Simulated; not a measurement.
# Mo on Al(111), half in the top layer, both faces: core shifts and d bands, part 3 of 4

Aim: core-level shifts, shell centres and work function of Mo on Al(111), half in the top layer, both faces.

DFT, PBEsol, plane-wave PAW, default files, scalar-relativistic.

So far, work function, upper face (eV): step 2 (the clean face) 4.16; step 3 (relaxing the atoms) 4.59.

## 4. Bands by layer (continued)

A(k,E), top over k along the path and E. Zero: Fermi level.

Values in eV⁻¹, 12 rows by 16 columns, each cell a mean:
```
0.51 0.54 0.59 0.58 0.49 0.46 0.25 0.29 0.32 0.33 0.45 0.56 0.78 0.53 0.53 0.64
0.44 0.40 0.46 0.45 0.47 0.84 1.33 1.23 0.93 0.50 0.37 0.33 0.23 0.30 0.56 0.43
0.29 0.44 0.39 0.33 0.46 0.35 0.21 0.23 0.38 0.84 0.92 0.74 0.56 0.72 0.51 0.33
0.64 0.49 0.48 0.43 0.48 0.60 0.66 0.56 0.49 0.52 0.65 0.74 1.07 0.85 0.71 0.69
1.20 0.79 0.63 0.80 0.72 0.43 0.15 0.35 0.62 0.72 0.58 0.67 0.69 0.70 0.92 1.23
0.69 0.85 0.58 0.41 0.52 0.56 0.54 0.49 0.51 0.52 0.66 0.76 0.61 0.55 0.55 0.58
1.12 0.85 0.71 0.40 0.24 0.27 0.34 0.37 0.26 0.18 0.37 0.46 0.37 0.49 0.66 1.11
0.39 0.37 0.30 0.31 0.21 0.11 0.15 0.10 0.12 0.31 0.22 0.37 0.54 0.65 0.71 0.44
0.15 0.30 0.33 0.25 0.21 0.34 0.27 0.33 0.32 0.17 0.27 0.32 0.68 0.64 0.40 0.14
0.05 0.23 0.22 0.26 0.28 0.06 0.13 0.09 0.17 0.25 0.25 0.31 0.25 0.12 0.06 0.06
0.03 0.09 0.24 0.21 0.20 0.33 0.32 0.32 0.23 0.26 0.24 0.24 0.02 0.02 0.03 0.02
0.02 0.01 0.16 0.26 0.25 0.24 0.07 0.11 0.32 0.18 0.27 0.09 0.01 0.01 0.01 0.02
```
Columns: k along the path (Å⁻¹) from 0 to 3.47; rows upwards: E (eV) from -7.7 to 2.55.

A(k,E), middle over k along the path and E. Zero: Fermi level.

Ten even steps from '_' (0.00 eV⁻¹) to '@' (1.87 eV⁻¹), each cell a mean:
```
::::..--..::..______________________..............::....::::
..::--..--++--..__________________................::::::::..
..::..::::--____..____________..____::....____..__..--......
--....::==--______......::::..________::__........::--....--
::..::----..________________________................::::..::
__--::::--..__________________________--__..........::++::__
--::--++::____________________________....__________..::----
::....--________________________________::________......::::
==--%%::..__....______________________..--::..........--====
--**==::..______________________________..----..::::::::==--
==**::__________........____..........__..::::::::::....::--
==::______________................________........::..::--==
@@--..__..______________________________......__......::--@@
....__..__________________________________..--::..::::--**::
..--____________________________________..__--::::::--##::__
__..::______..____..____________________..__..--==**##::____
__......______..______........______________..%%##==..______
____--..__..____..________________..__..____--..____________
______....__..____..____________..________....______________
______--..____..____............____..__..::..______________
______..--..____..______________....__....::________________
________......____....________....______....________________
```
Columns: k along the path (Å⁻¹) from 0 to 3.47; rows upwards: E (eV) from -7.7 to 2.55.

Peaks of A(k,E) at the labelled points: for each region the eleven nearest the zero at most, each over 6 % of that point's highest, less those above the energy where the solved bands run out; weight and spread sum the levels within three half widths or 0.3 eV, so near peaks share levels. Peaks of the spectral function, the first 40 of 93 rows:

```
point  weight on  E (eV)  A (1/eV)  weight near the peak  rms spread of levels (eV)
    K      total   -2.42     3.119                  0.65                          0
    K      total   -1.78     3.711                 1.961                      0.123
    K      total   -1.58     4.469                 1.961                      0.123
    K      total   -1.28     3.507                 1.153                      0.103
    K      total   -0.94     4.606                 1.252                      0.036
    K      total   -0.54     3.645                 1.332                      0.082
    K      total   -0.38     3.235                 1.332                      0.082
    K      total    0.48     2.728                 0.637                          0
    K      total       1     3.566                 1.162                      0.048
    K      total     1.8       1.1                 0.212                          0
    K      total    2.16     2.663                 0.597                          0
    K        top   -2.42     0.976                 0.199                          0
    K        top   -1.78     1.341                 0.692                      0.125
    K        top   -1.56     1.538                 0.948                      0.192
    K        top   -1.28     1.361                 0.443                      0.103
    K        top   -0.94     2.013                 0.557                      0.036
    K        top   -0.54      1.32                 0.507                      0.083
    K        top   -0.38     1.309                 0.507                      0.083
    K        top    0.48      0.89                 0.206                          0
    K        top       1      1.19                 0.387                      0.048
    K        top     1.8     0.437                 0.086                          0
    K        top    2.16     1.015                 0.229                          0
    K     middle   -2.42     1.166                  0.25                          0
    K     middle   -1.78     1.028                 0.576                      0.117
    K     middle   -1.58     1.407                 0.576                      0.117
    K     middle   -1.28     0.785                 0.267                      0.104
    K     middle   -0.96     0.588                 0.137                      0.035
    K     middle   -0.54     1.006                 0.319                      0.077
    K     middle    0.48     0.946                 0.224                          0
    K     middle       1     1.182                 0.387                      0.048
    K     middle    2.16     0.632                  0.14                          0
    K     middle    2.52     0.979                 0.398                      0.101
    Γ      total   -3.06     1.423                 0.319                          0
    Γ      total   -2.62     3.455                 1.071                      0.074
    Γ      total   -2.08     1.095                 0.517                      0.092
    Γ      total    -1.9     1.529                 0.517                      0.092
    Γ      total   -0.74       3.4                 1.392                      0.099
    Γ      total   -0.62     2.704                 1.392                      0.099
    Γ      total    0.86     2.952                 0.683                          0
    Γ      total    1.36     6.061                 2.528                      0.087
```

The DOS has structure finer than the step of the table below, so its rows give means over 0.5 eV, whole bins alone (the curve runs from -12.7 to 2.62 eV). Peaks (eV: height): total -2.88: 10.8, -1.68: 16.8, 1.43: 15.7; Al 3p -6.38: 3.19, -2.88: 4.95, -1.68: 6.26, 1.73: 6.00; Mo 4d -1.27: 8.29, 1.32: 8.74; Al 3s -5.97: 1.93, -4.47: 2.73, -1.68: 1.90, 1.82: 2.06; Mo 5s -7.78: 0.247, -4.47: 0.252, -2.77: 0.345, -0.68: 0.553.

* holds the states left over by the projection beside any projected weight of its own. Table of DOS by E, zero at the Fermi level; means over each step; values in states/eV/cell:

```
E (eV)   total   Al 3p    Mo 4d   Al 3s   Mo 5s   Mo 5p*
 -11.5  3.9e-5  7.5e-6        0  2.8e-5  2.6e-6        0
 -11.0   0.257  0.0614   4.9e-4   0.179  0.0161   4.7e-4
 -10.5    1.17   0.420  0.00344   0.690  0.0556  0.00265
 -10.0    1.22   0.604  0.00598   0.568  0.0366  0.00364
  -9.5    1.98    1.02   0.0117   0.829   0.113  0.00871
  -9.0    2.51    1.38   0.0222   0.968   0.130   0.0140
  -8.5    2.47    1.45   0.0339   0.880  0.0916   0.0161
  -8.0    3.12    1.78   0.0642    1.08   0.175   0.0216
  -7.5    3.83    2.18    0.101    1.32   0.201   0.0312
  -7.0    3.77    2.21    0.137    1.24   0.151   0.0331
  -6.5    4.92    2.76    0.269    1.62   0.225   0.0451
  -6.0    5.08    2.81    0.321    1.69   0.206   0.0523
  -5.5    4.88    2.73    0.425    1.54   0.139   0.0528
  -5.0    5.84    2.91    0.716    1.95   0.189   0.0710
  -4.5    7.08    3.21     1.11    2.44   0.229   0.0923
  -4.0    6.97    3.55     1.33    1.81   0.194   0.0889
  -3.5    7.47    3.71     1.98    1.41   0.269    0.101
  -3.0    9.78    4.49     3.26    1.56   0.318    0.152
  -2.5    9.82    4.53     3.49    1.34   0.294    0.171
  -2.0    13.3    5.39     5.85    1.63   0.246    0.234
  -1.5    15.6    5.58     8.04    1.56   0.172    0.279
  -1.0    14.4    5.19     7.45    1.17   0.309    0.286
  -0.5    12.9    4.40     6.54    1.13   0.469    0.331
   0.0    10.5    3.67     5.20    1.04   0.275    0.354
   0.5    10.9    4.07     5.01    1.14   0.227    0.436
   1.0    12.8    4.33     6.17    1.54   0.181    0.537
   1.5    14.5    5.15     6.78    1.66   0.205    0.678
   2.0    10.1    4.71     2.63    1.79   0.185    0.823
```

This run's widths, added to any smearing of the DOS itself: Gaussian 0.6 eV, Lorentzian 0.1 eV plus 0.08 an eV of depth. The intensity by binding energy, zero at the Fermi level; values in % of the maximum within 13 eV:

```
binding energy (eV)  21.2 eV  40.8 eV  60 eV  1486.7 eV  8047.8 eV
               -1.0     2.03     2.04   2.11       2.16       2.65
               -0.5     6.51     6.52   6.55       6.68       7.48
                0.0     42.9     42.8   42.5       43.2       46.1
                0.5     84.3     84.4   84.9       84.7       90.6
                1.0     96.9     97.1   97.7       96.8       98.1
                1.5     97.5     97.5   97.7       98.2       99.8
                2.0     75.4     75.8   77.7       78.5       88.7
                2.5     51.6     52.3   55.7       56.4       73.2
                3.0     40.5     41.2   45.0       46.4       67.5
                3.5     28.7     29.4   33.4       35.6       59.7
                4.0     20.2     21.1   25.8       29.0       58.1
                4.5     15.7     16.6   22.0       25.9       59.8
                5.0     11.3     12.2   17.1       20.9       52.5
                5.5     7.96     8.72   13.2       16.6       45.1
                6.0     6.03     6.78   11.2       14.6       43.3
                6.5     4.66     5.31   9.34       12.7       40.1
                7.0     3.38     3.88   7.21       10.5       35.1
                7.5     2.52     2.92   5.77       9.07       32.2
                8.0     1.89     2.17   4.47       7.65       28.2
                8.5     1.39     1.57   3.33       6.32       23.9
                9.0     1.07     1.19   2.64       5.53       21.7
                9.5    0.819    0.894   2.02       4.61       18.5
               10.0    0.622    0.656   1.45       3.64       14.7
               10.5    0.479    0.493   1.07       2.83       11.5
               11.0    0.347    0.358  0.717       1.81       7.24
               11.5        -    0.262  0.467       1.01       3.82
               12.0        -    0.209  0.341      0.643       2.26
               12.5        -    0.176  0.272      0.469       1.56
```

Maxima picked by a test of local sharpness, so broad peaks and shoulders can be missing; peaks within 0.45 eV of a curve's cut are left out. Valence peaks, by row:

```
photon energy (eV)  binding energy (eV)  height (% of the maximum within 13 eV)  main shell  its share (%)
              21.2                  1.3                                     100       Mo 4d          98.84
              40.8                  1.3                                     100       Mo 4d          97.25
                60                 1.25                                     100       Mo 4d          88.63
              1487                  1.3                                     100       Mo 4d          89.45
              8048                  4.4                                   60.14       Al 3s          68.98
              8048                  1.4                                     100       Mo 4d          59.06
```

From the Fermi level. Planar mean, electrostatic potential against z:

```
z (Å)  planar mean, electrostatic potential (eV)
  0.0                                       4.61
  0.5                                       4.61
  1.0                                       4.61
  1.5                                       4.61
  2.0                                       4.61
  2.5                                       4.61
  3.0                                       4.61
  3.5                                       4.61
  4.0                                       4.59
  4.5                                       4.53
  5.0                                       4.33
  5.5                                       3.64
  6.0                                       1.39
  6.5                                      -4.47
  7.0                                      -12.2
  7.5                                      -13.8
  8.0                                      -5.14
  8.5                                      -2.01
  9.0                                      -6.40
  9.5                                      -7.32
 10.0                                      -5.29
 10.5                                     -0.857
 11.0                                      -4.51
 11.5                                      -7.40
 12.0                                      -7.01
 12.5                                      -2.55
 13.0                                      -1.71
 13.5                                      -6.60
 14.0                                      -7.25
 14.5                                      -5.19
 15.0                                      -1.60
 15.5                                      -8.43
 16.0                                      -14.6
 16.5                                      -9.69
 17.0                                      -2.12
 17.5                                       2.48
 18.0                                       3.97
 18.5                                       4.43
 19.0                                       4.56
 19.5                                       4.60
 20.0                                       4.61
 20.5                                       4.61
 21.0                                       4.61
 21.5                                       4.61
 22.0                                       4.61
 22.5                                       4.61
 23.0                                       4.61
```

Shapes are the site's partial DOS without matrix elements, which overweights lines from ligand s bands. Intensity against emission energy less the core level's binding energy, zero at the Fermi level; read off at these points; values in % of the unpolarised maximum:

```
emission energy less the core level's binding energy (eV)  Mo L-beta2  Al K-beta  Al K-beta, E along x  Al K-beta, E along y  Al K-beta, E along z  Al L2,3
                                                    -12.0        1.74       2.96                  3.05                  2.92                  2.91     4.02
                                                    -11.0        2.22       6.55                  6.72                  6.49                  6.46     14.5
                                                    -10.0        2.97       14.3                  15.1                  14.6                  13.3     29.4
                                                     -9.0        4.18       24.3                  25.6                  24.4                  22.8     41.2
                                                     -8.0        6.18       34.1                  36.1                  33.4                  32.6     51.6
                                                     -7.0        9.52       43.5                  46.8                  40.6                  43.2     63.6
                                                     -6.0        15.1       51.9                  57.1                  47.4                  51.3     76.9
                                                     -5.0        24.4       57.9                  65.5                  56.0                  52.0     92.0
                                                     -4.0        39.6       68.1                  76.3                  69.3                  58.6     89.4
                                                     -3.0        62.8       82.4                  79.9                  82.3                  85.0     74.2
                                                     -2.0        90.5       97.5                  84.2                   102                   107     77.7
                                                     -1.7        96.6       99.9                  85.5                   108                   106     77.9
                                                     -1.6        98.1      100.0                  85.5                   109                   105     76.7
                                                     -1.3        99.9       98.2                  83.2                   112                  99.3     70.1
                                                     -1.0        97.7       93.5                  78.0                   112                  90.3     62.9
                                                      0.0        63.8       45.3                  37.4                  54.5                  42.1     29.6
                                                      1.0        27.4       7.64                  6.63                  8.69                  7.33     1.59
```

Window up to 2.6 eV. Shell moments, by row:

```
element  shell  occupied states an atom  centre of occupied part (eV)  rms width of occupied part (eV)  centre up to the window's top (eV)  rms width up to the window's top (eV)
     Al     3s                   0.9099                        -4.931                            2.752                              -3.467                                  3.644
     Al     3p                    2.007                        -3.873                            2.647                              -2.452                                  3.274
     Mo     5s                   0.5464                        -4.178                             2.87                              -3.097                                  3.381
     Mo    5p*                   0.2824                        -2.505                            2.144                            -0.03416                                  2.474
     Mo     4d                      5.5                        -1.883                            1.423                             -0.7998                                  1.885
```

Broadened DOS, unweighted empty DOS against E, zero at the Fermi level; read off at these points:

E (eV), broadened DOS, unweighted empty DOS (states/eV/cell) and a bar:
```
    -0.93        0.0 
    -0.82        0.0 
    -0.72        0.0 
    -0.62        0.1 
    -0.53        0.2 
    -0.42        0.5 #
    -0.33        1.0 ##
    -0.23        1.9 ####
    -0.12        3.1 #######
    -0.03        4.6 ##########
     0.07        6.2 #############
     0.17        7.7 ################
     0.28        8.9 ###################
     0.38        9.9 #####################
     0.47       10.6 #######################
     0.57       11.1 ########################
     0.68       11.5 #########################
     0.78       11.9 #########################
     0.88       12.3 ##########################
     0.97       12.8 ###########################
     1.07       13.2 ############################
     1.18       13.6 #############################
     1.27       13.9 ##############################
     1.38       14.1 ##############################
     1.48       13.9 ##############################
     1.57       13.5 #############################
     1.68       12.9 ############################
     1.77       12.2 ##########################
     1.88       11.4 ########################
     1.98       10.6 #######################
```

Recipe: projected DOS times atomic cross section and asymmetry factor (linear light, 30° from the polarisation), occupied states only, Fermi edge at 20 K, a Lorentzian width of 0.1 eV growing by 0.08 eV per eV of binding energy, and a resolution of 0.6 eV. Each atom is damped by exp[−depth/(λ cos θ)], θ = 75° from the normal, λ from the universal curve. Curves are cut 10 eV under the photon energy, above any shell that the free atom's threshold puts out of reach, or at the lower edge of the window: 11.2 eV at 21.2 eV, 12.7 eV at 40.8 eV, 12.7 eV at 60 eV, 12.7 eV at 1486.7 eV and 12.7 eV at 8047.8 eV. A star in tables and legends marks shells that hold the states left over by the projection (1.2 % of the filled ones), a stand-in for orbitals that the files don't project on. Matrix elements of the solid and inelastic losses aren't modelled, nor non-dipole terms, which matter above 3 keV.

How the area divides among the shells (%):

```
shell  21.2 eV  40.8 eV  60 eV  1486.7 eV  8047.8 eV
Al 3s      2.1      3.0    9.1       20.3       51.7
Al 3p      0.8      2.8   11.7        3.6        1.4
Mo 5s      0.1      0.2    0.8        2.4       14.9
Mo 4d     96.9     93.9   78.3       73.4       31.0
```

Measured cost: 67 s on 4 threads of Intel Xeon Platinum 8488C (Sapphire Rapids), shared host (SCF, states at listed k-points, fields at the nuclei and DOS, PBEsol, Al4Mo, 20 atoms, k-mesh 12×12×1, cutoff 420 eV).

(Continued in part 4 of 4.)

[Logs are printed without paths, hosts, clocks, repeated set-up lines and the standing remarks that a program may print on its own settings, such as how far it seeks lower states.]

[Hosts, paths, dates, database ids (printed as entryN), source tags and the programs' standing remarks are cut or masked in the printed files.]

[Maps of the electrostatic potential energy from the program leave out the sawtooth potential of an applied field or a dipole correction, so their vacuum need not be flat; work functions include it.]
